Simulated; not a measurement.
# Simulated STM of Cr(100)-p(2x2)-C, hollow site, part 2 of 2

Wanted: filled- and empty-state images of Cr(100)-p(2x2)-C, hollow site.

Plane-wave DFT, PBE-D3(BJ), built-in PAW (the session's first sound run).

So far, work function, upper face (eV): step 2 (relaxing the slab) 4.18.

## 3. Images and spectra (continued)

Band density in the ca plane at fractional y = 0.250, with atoms of Cr and C within 0.2 Å of it.

Ten steps, logarithmic in the rise over the least value, from '0' (0.00 × 1e-2 Å⁻³) to '9' (2.31 × 1e-2 Å⁻³), each cell a mean:
```
12334432233322212332222221110000000000000000
12333332345422212553222221100000000000000000
12223223577532224764222221100000000000000000
12222222699632235775212221100000000000000000
12223223577532224764222221100000000000000000
12333332345422212553222221100000000000000000
12334432233322212332222222110000000000000000
12344432223222223332223322110000000000000000
12334433333222234542124432110000000000000000
12233333456433446774135653210000000000000000
11223333588634458996236753210000000000000000
11223333588634458996236753210000000000000000
12233333456433446774135653210000000000000000
12334433333222234542124432110000000000000000
12344432223222223332223322110000000000000000
```
Columns run along c (16.0 Å, from fractional 0.27 to 0.95 of the cell), rows up along a (5.8 Å). Atoms in or near the plane, at fractional coordinates: Cr at (0.42, 0.25), Cr at (0.42, 0.75), Cr at (0.54, 0.25), Cr at (0.54, 0.75), C at (0.62, 0.25).

Band density in the ca plane at fractional y = 0.250, with atoms of Cr and C within 0.2 Å of it.

Ten steps, logarithmic in the rise over the least value, from '0' (0.00 Å⁻³) to '9' (0.13 Å⁻³), each cell a mean:
```
12334444333333333333444432210000000000000000
12334444455444433554444432110000000000000000
12334444688644446876444332110000000000000000
12233445799754446997444332110000000000000000
12334444688644445876444332110000000000000000
12334444455444433554444432110000000000000000
12334444333333333333444432210000000000000000
12344444333233333333344432210000000000000000
12334444443333334443234443210000000000000000
12334444566534446764235554210000000000000000
12233444699644568996346664311000000000000000
12233444699644568996346664311000000000000000
12334444566534446764235554210000000000000000
12334444443333334443234433210000000000000000
12344444333233333333344432210000000000000000
```
Columns run along c (16.0 Å, from fractional 0.27 to 0.95 of the cell), rows up along a (5.8 Å). Atoms in or near the plane, at fractional coordinates: Cr at (0.42, 0.25), Cr at (0.42, 0.75), Cr at (0.54, 0.25), Cr at (0.54, 0.75), C at (0.62, 0.25).

By hand: a state at energy E under a flat barrier decays with κ = 0.512 √(barrier in eV) Å⁻¹. For the window at +0.05 V the mean barrier is 4.17 − (+0.03) = 4.15 eV, so κ = 1.04 Å⁻¹ for states at the zone centre; the fit gives 1.12 Å⁻¹. It is larger, as for states with momentum along the surface, which decay faster.

Over the biases and setpoints the corrugation runs from 0.045 to 0.59 Å.

## 4. Varying the input

A run with a changed input: it repeats the earlier run that gave the images with kpoints.mp_grid.grid from [10, 10, 1] to [3, 3, 1]; its output block differs too.

Contents of input.yaml:

```yaml
crystal:
  lattice:
    - [5.76, 0.0, 0.0]
    - [0.0, 5.76, 0.0]
    - [0.0, 0.0, 23.5725269226]
  atoms:
    - { symbol: Cr, position: [0.0, 0.0, 0.3605892583], spin: 2.0 }
    - { symbol: Cr, position: [0.0, 0.5, 0.3605892583], spin: 2.0 }
    - { symbol: Cr, position: [0.5, 0.0, 0.3605892583], spin: 2.0 }
    - { symbol: Cr, position: [0.5, 0.5, 0.3605892583], spin: 2.0 }
    - { symbol: Cr, position: [0.25, 0.25, 0.4216773209], spin: -2.0 }
    - { symbol: Cr, position: [0.25, 0.75, 0.4216773209], spin: -2.0 }
    - { symbol: Cr, position: [0.75, 0.25, 0.4216773209], spin: -2.0 }
    - { symbol: Cr, position: [0.75, 0.75, 0.4216773209], spin: -2.0 }
    - { symbol: Cr, position: [-0.001830051, -0.001830051, 0.4820434455], spin: 2.0 }
    - { symbol: Cr, position: [-0.001830051, 0.501830051, 0.4820434455], spin: 2.0 }
    - { symbol: Cr, position: [0.501830051, -0.001830051, 0.4820434455], spin: 2.0 }
    - { symbol: Cr, position: [0.501830051, 0.501830051, 0.4820434455], spin: 2.0 }
    - { symbol: Cr, position: [0.25, 0.25, 0.5376326731], spin: -2.0 }
    - { symbol: Cr, position: [0.25, 0.75, 0.5444278831], spin: -2.0 }
    - { symbol: Cr, position: [0.75, 0.25, 0.5444278831], spin: -2.0 }
    - { symbol: Cr, position: [0.75, 0.75, 0.5443334519], spin: -2.0 }
    - { symbol: Cr, position: [0.009451708, 0.009451708, 0.6020652151], spin: 2.0 }
    - { symbol: Cr, position: [0.009451708, 0.490548292, 0.6020652151], spin: 2.0 }
    - { symbol: Cr, position: [0.490548292, 0.009451708, 0.6020652151], spin: 2.0 }
    - { symbol: Cr, position: [0.490548292, 0.490548292, 0.6020652151], spin: 2.0 }
    - { symbol: C, position: [0.25, 0.25, 0.6248998558] }
magnetization:
  spin_polarized: true
kpoints:
  mp_grid: { grid: [3, 3, 1] }
hamiltonian:
  xc: pbe
  dispersion: d3bj
scf:
  occupations: { method: fermi_dirac, width: 0.05 }
  convergence: { dr2_threshold: 1.0e-09 }
  n_extra_bands: 39
efield:
  axis: 3
  dipole_correction: true
  ramp_position: 0.97
  ramp_width: 0.06
output:
  band_densities: [{ e_range: [-0.4, 0] }, { e_range: [0, 0.4] }]
  write_potential: true
  write_density: true
  volumetric_format: npy
```

On the command line:

```console
> dft run input.yaml --threads 4 --pin off --max-ram 12288MiB --backend cpu --events-out ev --progress --plain --runs-dir out
```

Run time: 76 s. Hardware: 4 threads of Arm Neoverse V1, shared host; peak memory 3.1 GiB.

```
                                                   quantity  this run  earlier run  difference
                             work function, upper face (eV)     4.194        4.174       0.020
                             work function, lower face (eV)     3.731        3.676       0.054
                              dipole along the normal (e·Å)  -0.08496     -0.09127      0.0063
                                          total moment (μB)     13.88        13.71        0.16
                             decay constant at -0.4 V (Å⁻¹)     1.080        1.088     -0.0078
               corrugation at -0.4 V, setpoint from 3 Å (Å)   0.04187       0.1884       -0.15
corrugation at -0.4 V, setpoint from 3 Å, polarised tip (Å)   0.05338       0.2420       -0.19
                             decay constant at +0.4 V (Å⁻¹)     1.058        1.071      -0.013
               corrugation at +0.4 V, setpoint from 3 Å (Å)    0.6555       0.5916       0.064
```

What moves beyond 0.01 in its unit (for the dipole 0.5 % and 5e-5 e·Å, for corrugations under 0.1 Å a tenth of their size): corrugation at -0.4 V, setpoint from 3 Å, polarised tip (-0.189 Å), corrugation at -0.4 V, setpoint from 3 Å (-0.147 Å), dipole along the normal (+0.00631 e·Å), total moment (+0.164 μB) and corrugation at +0.4 V, setpoint from 3 Å (+0.0638 Å), among others.

The change shows in the results, which are not taken further.

## 5. The same run with other settings

Another changed input: it repeats the earlier run that gave the images with scf.occupations.method from fermi_dirac to cold, scf.occupations.width from 0.05 to 0.01 and scf.eigensolver.kind to davidson; its output block differs too.

Changes to input.yaml since step 4:

```diff
@@ -30,3 +30,3 @@
 kpoints:
-  mp_grid: { grid: [3, 3, 1] }
+  mp_grid: { grid: [10, 10, 1] }
 hamiltonian:
@@ -35,5 +35,6 @@
 scf:
-  occupations: { method: fermi_dirac, width: 0.05 }
+  occupations: { method: cold, width: 0.01 }
   convergence: { dr2_threshold: 1.0e-09 }
   n_extra_bands: 39
+  eigensolver: { kind: davidson }
 efield:
```

It took 15 min on 4 threads; peak memory 6.3 GiB.

Numbers from this step:

```yaml
energy_at_zero_smearing: -67800.5185 eV
total_moment: 13.63 μB
work_function_upper_face: 4.182 eV
work_function_lower_face: 3.670 eV
dipole_along_the_normal: -0.09386 e·Å
decay_constant_at_plus_0p4_v: 1.072 Å⁻¹
step_between_the_vacuum_levels: 0.5119 eV
```

Tip height over the top atom over a1 and a2. Constant current at the density 6.653e-05 e/Å^3, sample bias -0.4 V.

Values in Å, 12 rows by 16 columns, each cell a mean:
```
3.00 3.01 3.01 3.01 3.01 3.01 3.01 3.00 2.99 2.98 2.96 2.94 2.94 2.95 2.96 2.98
2.98 2.99 2.99 2.99 2.99 2.99 2.99 2.99 2.97 2.95 2.93 2.92 2.91 2.92 2.94 2.96
2.96 2.98 2.98 2.98 2.98 2.98 2.98 2.97 2.96 2.94 2.92 2.90 2.89 2.90 2.92 2.94
2.97 2.98 2.99 2.99 2.99 2.99 2.99 2.98 2.96 2.95 2.92 2.91 2.90 2.91 2.93 2.95
2.99 3.00 3.00 3.01 3.01 3.01 3.00 3.00 2.98 2.97 2.95 2.93 2.93 2.93 2.95 2.97
3.01 3.02 3.02 3.03 3.03 3.03 3.02 3.02 3.00 2.99 2.97 2.96 2.95 2.96 2.98 2.99
3.03 3.04 3.05 3.05 3.05 3.05 3.05 3.04 3.02 3.01 2.99 2.98 2.97 2.98 2.99 3.01
3.03 3.05 3.06 3.07 3.07 3.07 3.06 3.05 3.03 3.01 3.00 2.99 2.98 2.99 3.00 3.02
3.04 3.05 3.07 3.08 3.08 3.07 3.06 3.05 3.03 3.01 3.00 2.99 2.98 2.99 3.00 3.02
3.04 3.05 3.06 3.07 3.07 3.07 3.06 3.05 3.03 3.01 3.00 2.99 2.98 2.99 3.00 3.02
3.03 3.04 3.05 3.06 3.06 3.06 3.05 3.04 3.02 3.01 2.99 2.98 2.98 2.98 3.00 3.01
3.02 3.03 3.04 3.04 3.04 3.04 3.03 3.03 3.01 3.00 2.98 2.97 2.97 2.97 2.98 3.00
```
Columns: a1 from 0 to 0.95; rows upwards: a2 from 0 to 0.95.

Tip height over the top atom over a1 and a2. Constant current at the density 8.649e-05 e/Å^3, sample bias -0.4 V, tip polarisation 0.4 along the up spin.

Values in Å, 12 rows by 16 columns, each cell a mean:
```
3.00 3.01 3.01 3.02 3.02 3.02 3.01 3.01 2.99 2.97 2.95 2.93 2.92 2.93 2.95 2.98
2.97 2.99 2.99 2.99 2.99 2.99 2.99 2.98 2.97 2.94 2.91 2.89 2.88 2.89 2.92 2.95
2.96 2.97 2.98 2.98 2.98 2.98 2.98 2.97 2.95 2.92 2.89 2.86 2.85 2.87 2.90 2.93
2.96 2.98 2.99 2.99 2.99 2.99 2.98 2.98 2.96 2.93 2.90 2.88 2.86 2.88 2.91 2.94
2.99 3.00 3.01 3.01 3.01 3.01 3.01 3.00 2.98 2.96 2.93 2.91 2.91 2.92 2.94 2.96
3.01 3.02 3.03 3.03 3.03 3.03 3.03 3.02 3.01 2.99 2.97 2.95 2.94 2.95 2.97 2.99
3.03 3.05 3.06 3.06 3.06 3.06 3.05 3.04 3.03 3.01 2.99 2.98 2.97 2.98 2.99 3.01
3.04 3.06 3.07 3.08 3.08 3.08 3.07 3.06 3.04 3.02 3.00 2.98 2.98 2.99 3.00 3.02
3.04 3.06 3.08 3.09 3.09 3.09 3.08 3.06 3.04 3.02 3.00 2.99 2.98 2.99 3.00 3.02
3.04 3.06 3.07 3.08 3.09 3.08 3.07 3.06 3.04 3.02 3.00 2.99 2.98 2.99 3.00 3.02
3.04 3.05 3.06 3.07 3.07 3.07 3.06 3.05 3.03 3.01 2.99 2.98 2.98 2.98 3.00 3.02
3.02 3.04 3.04 3.05 3.05 3.05 3.04 3.03 3.02 3.00 2.98 2.96 2.96 2.97 2.98 3.00
```
Columns: a1 from 0 to 0.95; rows upwards: a2 from 0 to 0.95.

Tip height over the top atom over a1 and a2. Constant current at the density 9.748e-05 e/Å^3, sample bias +0.4 V.

Ten even steps from '0' (2.49 Å) to '9' (3.08 Å):
```
99988888999999999999
99988888999999999999
99998889999999999999
99998889999999999999
99998889999999999999
99998889999999999999
99998889999999999999
99988888999999999999
99988888999999999999
99887778899999999999
98776667789999999999
87755455778999999999
87543234578889999988
76531013567888888888
76420002467888888888
76531013567888888888
87543234578889999988
87755455778999999999
98776667789999999999
99887778899999999999
```
Columns: a1 from 0 to 0.95; rows upwards: a2 from 0 to 0.95.

Tip height over the top atom over a1 and a2. Constant current at the density 1.033e-04 e/Å^3, sample bias +0.4 V, tip polarisation 0.4 along the up spin.

Ten even steps from '_' (2.41 Å) to '@' (3.09 Å):
```
@@@@@@%%%%%%%%%%@@@@@@@@@@@@@@@@@@@@@@@@
@@@@@@%%%%%%%%%%@@@@@@@@@@@@@@@@@@@@@@@@
@@@@@@@@%%%%%%@@@@@@@@@@@@@@@@@@@@@@@@@@
@@@@@@@@%%%%%%@@@@@@@@@@@@@@@@%%@@@@@@@@
@@@@@@@@%%%%%%@@@@@@@@@@@@@@%%%%%%@@@@@@
@@@@@@@@%%%%%%@@@@@@@@@@@@@@@@%%@@@@@@@@
@@@@@@@@%%%%%%@@@@@@@@@@@@@@@@@@@@@@@@@@
@@@@@@%%%%%%%%%%@@@@@@@@@@@@@@@@@@@@@@@@
@@@@@@%%%%%%%%%%@@@@@@@@@@@@@@@@@@@@@@@@
@@@@%%%%######%%%%@@@@@@@@@@@@@@@@@@@@@@
@@%%%%##******##%%%%@@@@@@@@@@@@@@@@@@@@
%%%%##**++==++**##%%%%@@@@@@@@@@@@@@@@@@
%%##**==------==**##%%%%%%@@@@@@@@@@%%%%
##**++--......--++**##%%%%%%%%%%%%%%%%%%
##**==--..__..--==**##%%%%%%%%%%%%%%%%%%
##**++--......--++**##%%%%%%%%%%%%%%%%%%
%%##**==------==**##%%%%%%@@@@@@@@@@%%%%
%%%%##**++==++**##%%%%@@@@@@@@@@@@@@@@@@
@@%%%%##******##%%%%@@@@@@@@@@@@@@@@@@@@
@@@@%%%%######%%%%@@@@@@@@@@@@@@@@@@@@@@
```
Columns: a1 from 0 to 0.95; rows upwards: a2 from 0 to 0.95.

```
                                                   quantity  this run  earlier run  difference
                             work function, upper face (eV)     4.182        4.174      0.0077
                             work function, lower face (eV)     3.670        3.676     -0.0064
                              dipole along the normal (e·Å)  -0.09386     -0.09127     -0.0026
                                          total moment (μB)     13.63        13.71      -0.078
                             decay constant at -0.4 V (Å⁻¹)     1.088        1.088      6.4e-4
               corrugation at -0.4 V, setpoint from 3 Å (Å)    0.1916       0.1884      0.0032
corrugation at -0.4 V, setpoint from 3 Å, polarised tip (Å)    0.2452       0.2420      0.0032
                             decay constant at +0.4 V (Å⁻¹)     1.072        1.071      5.9e-4
               corrugation at +0.4 V, setpoint from 3 Å (Å)    0.5924       0.5916      7.7e-4
```

What moves beyond 0.01 in its unit (for the dipole 0.5 % and 5e-5 e·Å, for corrugations under 0.1 Å a tenth of their size): dipole along the normal (-0.00259 e·Å) and total moment (-0.0778 μB).

## 6. What came out

| Item | Value |
| --- | --- |
| work function | 4.17 eV |
| filled states, sample bias -0.05 V, setpoint the mean density at 3 Å | corrugation 0.18 Å, highest 0.8 Å off the nearest upper atom (C) |
| filled states, sample bias -0.05 V, setpoint the mean density at 4.5 Å | corrugation 0.19 Å, highest over C |
| filled states, sample bias -0.4 V, setpoint the mean density at 3 Å | corrugation 0.19 Å, highest over C |
| filled states, sample bias -0.4 V, setpoint the mean density at 4.5 Å | corrugation 0.13 Å, highest over C |
| filled states, sample bias -1.2 V, setpoint the mean density at 3 Å | corrugation 0.059 Å, highest over C |
| filled states, sample bias -1.2 V, setpoint the mean density at 4.5 Å | corrugation 0.045 Å, highest over C |
| empty states, sample bias +0.05 V, setpoint the mean density at 3 Å | corrugation 0.53 Å, highest over Cr |
| empty states, sample bias +0.05 V, setpoint the mean density at 4.5 Å | corrugation 0.33 Å, highest over Cr |
| empty states, sample bias +0.4 V, setpoint the mean density at 3 Å | corrugation 0.59 Å, highest over Cr |
| empty states, sample bias +0.4 V, setpoint the mean density at 4.5 Å | corrugation 0.37 Å, highest over Cr |
| empty states, sample bias +1.2 V, setpoint the mean density at 3 Å | corrugation 0.54 Å, highest 0.9 Å off the nearest upper atom (Cr) |
| empty states, sample bias +1.2 V, setpoint the mean density at 4.5 Å | corrugation 0.34 Å, highest over Cr |

The bright spots lie over a point to the side of C or, by bias and height, over C in the filled states and over Cr or, by bias and height, over a point to the side of Cr in the empty states, with corrugations from 0.045 to 0.59 Å. Filled states show C and empty states show Cr: the contrast follows the local density of states, not the height of the atoms alone. Between 3 and 5 Å the density falls as exp(−2κz) with κ from 1.03 to 1.13 Å⁻¹, so the current drops by a factor of 7.9 to 9.6 per ångström. A spin-polarised tip changes the corrugation; over all biases run the largest change is from 0.34 to 0.44 Å. Windows of 0.1 eV or less hold few states of the mesh, so their images are sensitive to sampling. The Tersoff-Hamann model takes an s-wave tip and leaves out forces between tip and sample. The in-plane cell was held at the value typed in, not relaxed. The magnetic order is the one reached from the typed start; other orders were not compared.

[Logs are printed without paths, hosts, clocks, repeated set-up lines and the standing remarks that a program may print on its own settings, such as how far it seeks lower states.]

[Hosts, paths, dates, database ids (printed as entryN), source tags and the programs' standing remarks are cut or masked in the printed files.]
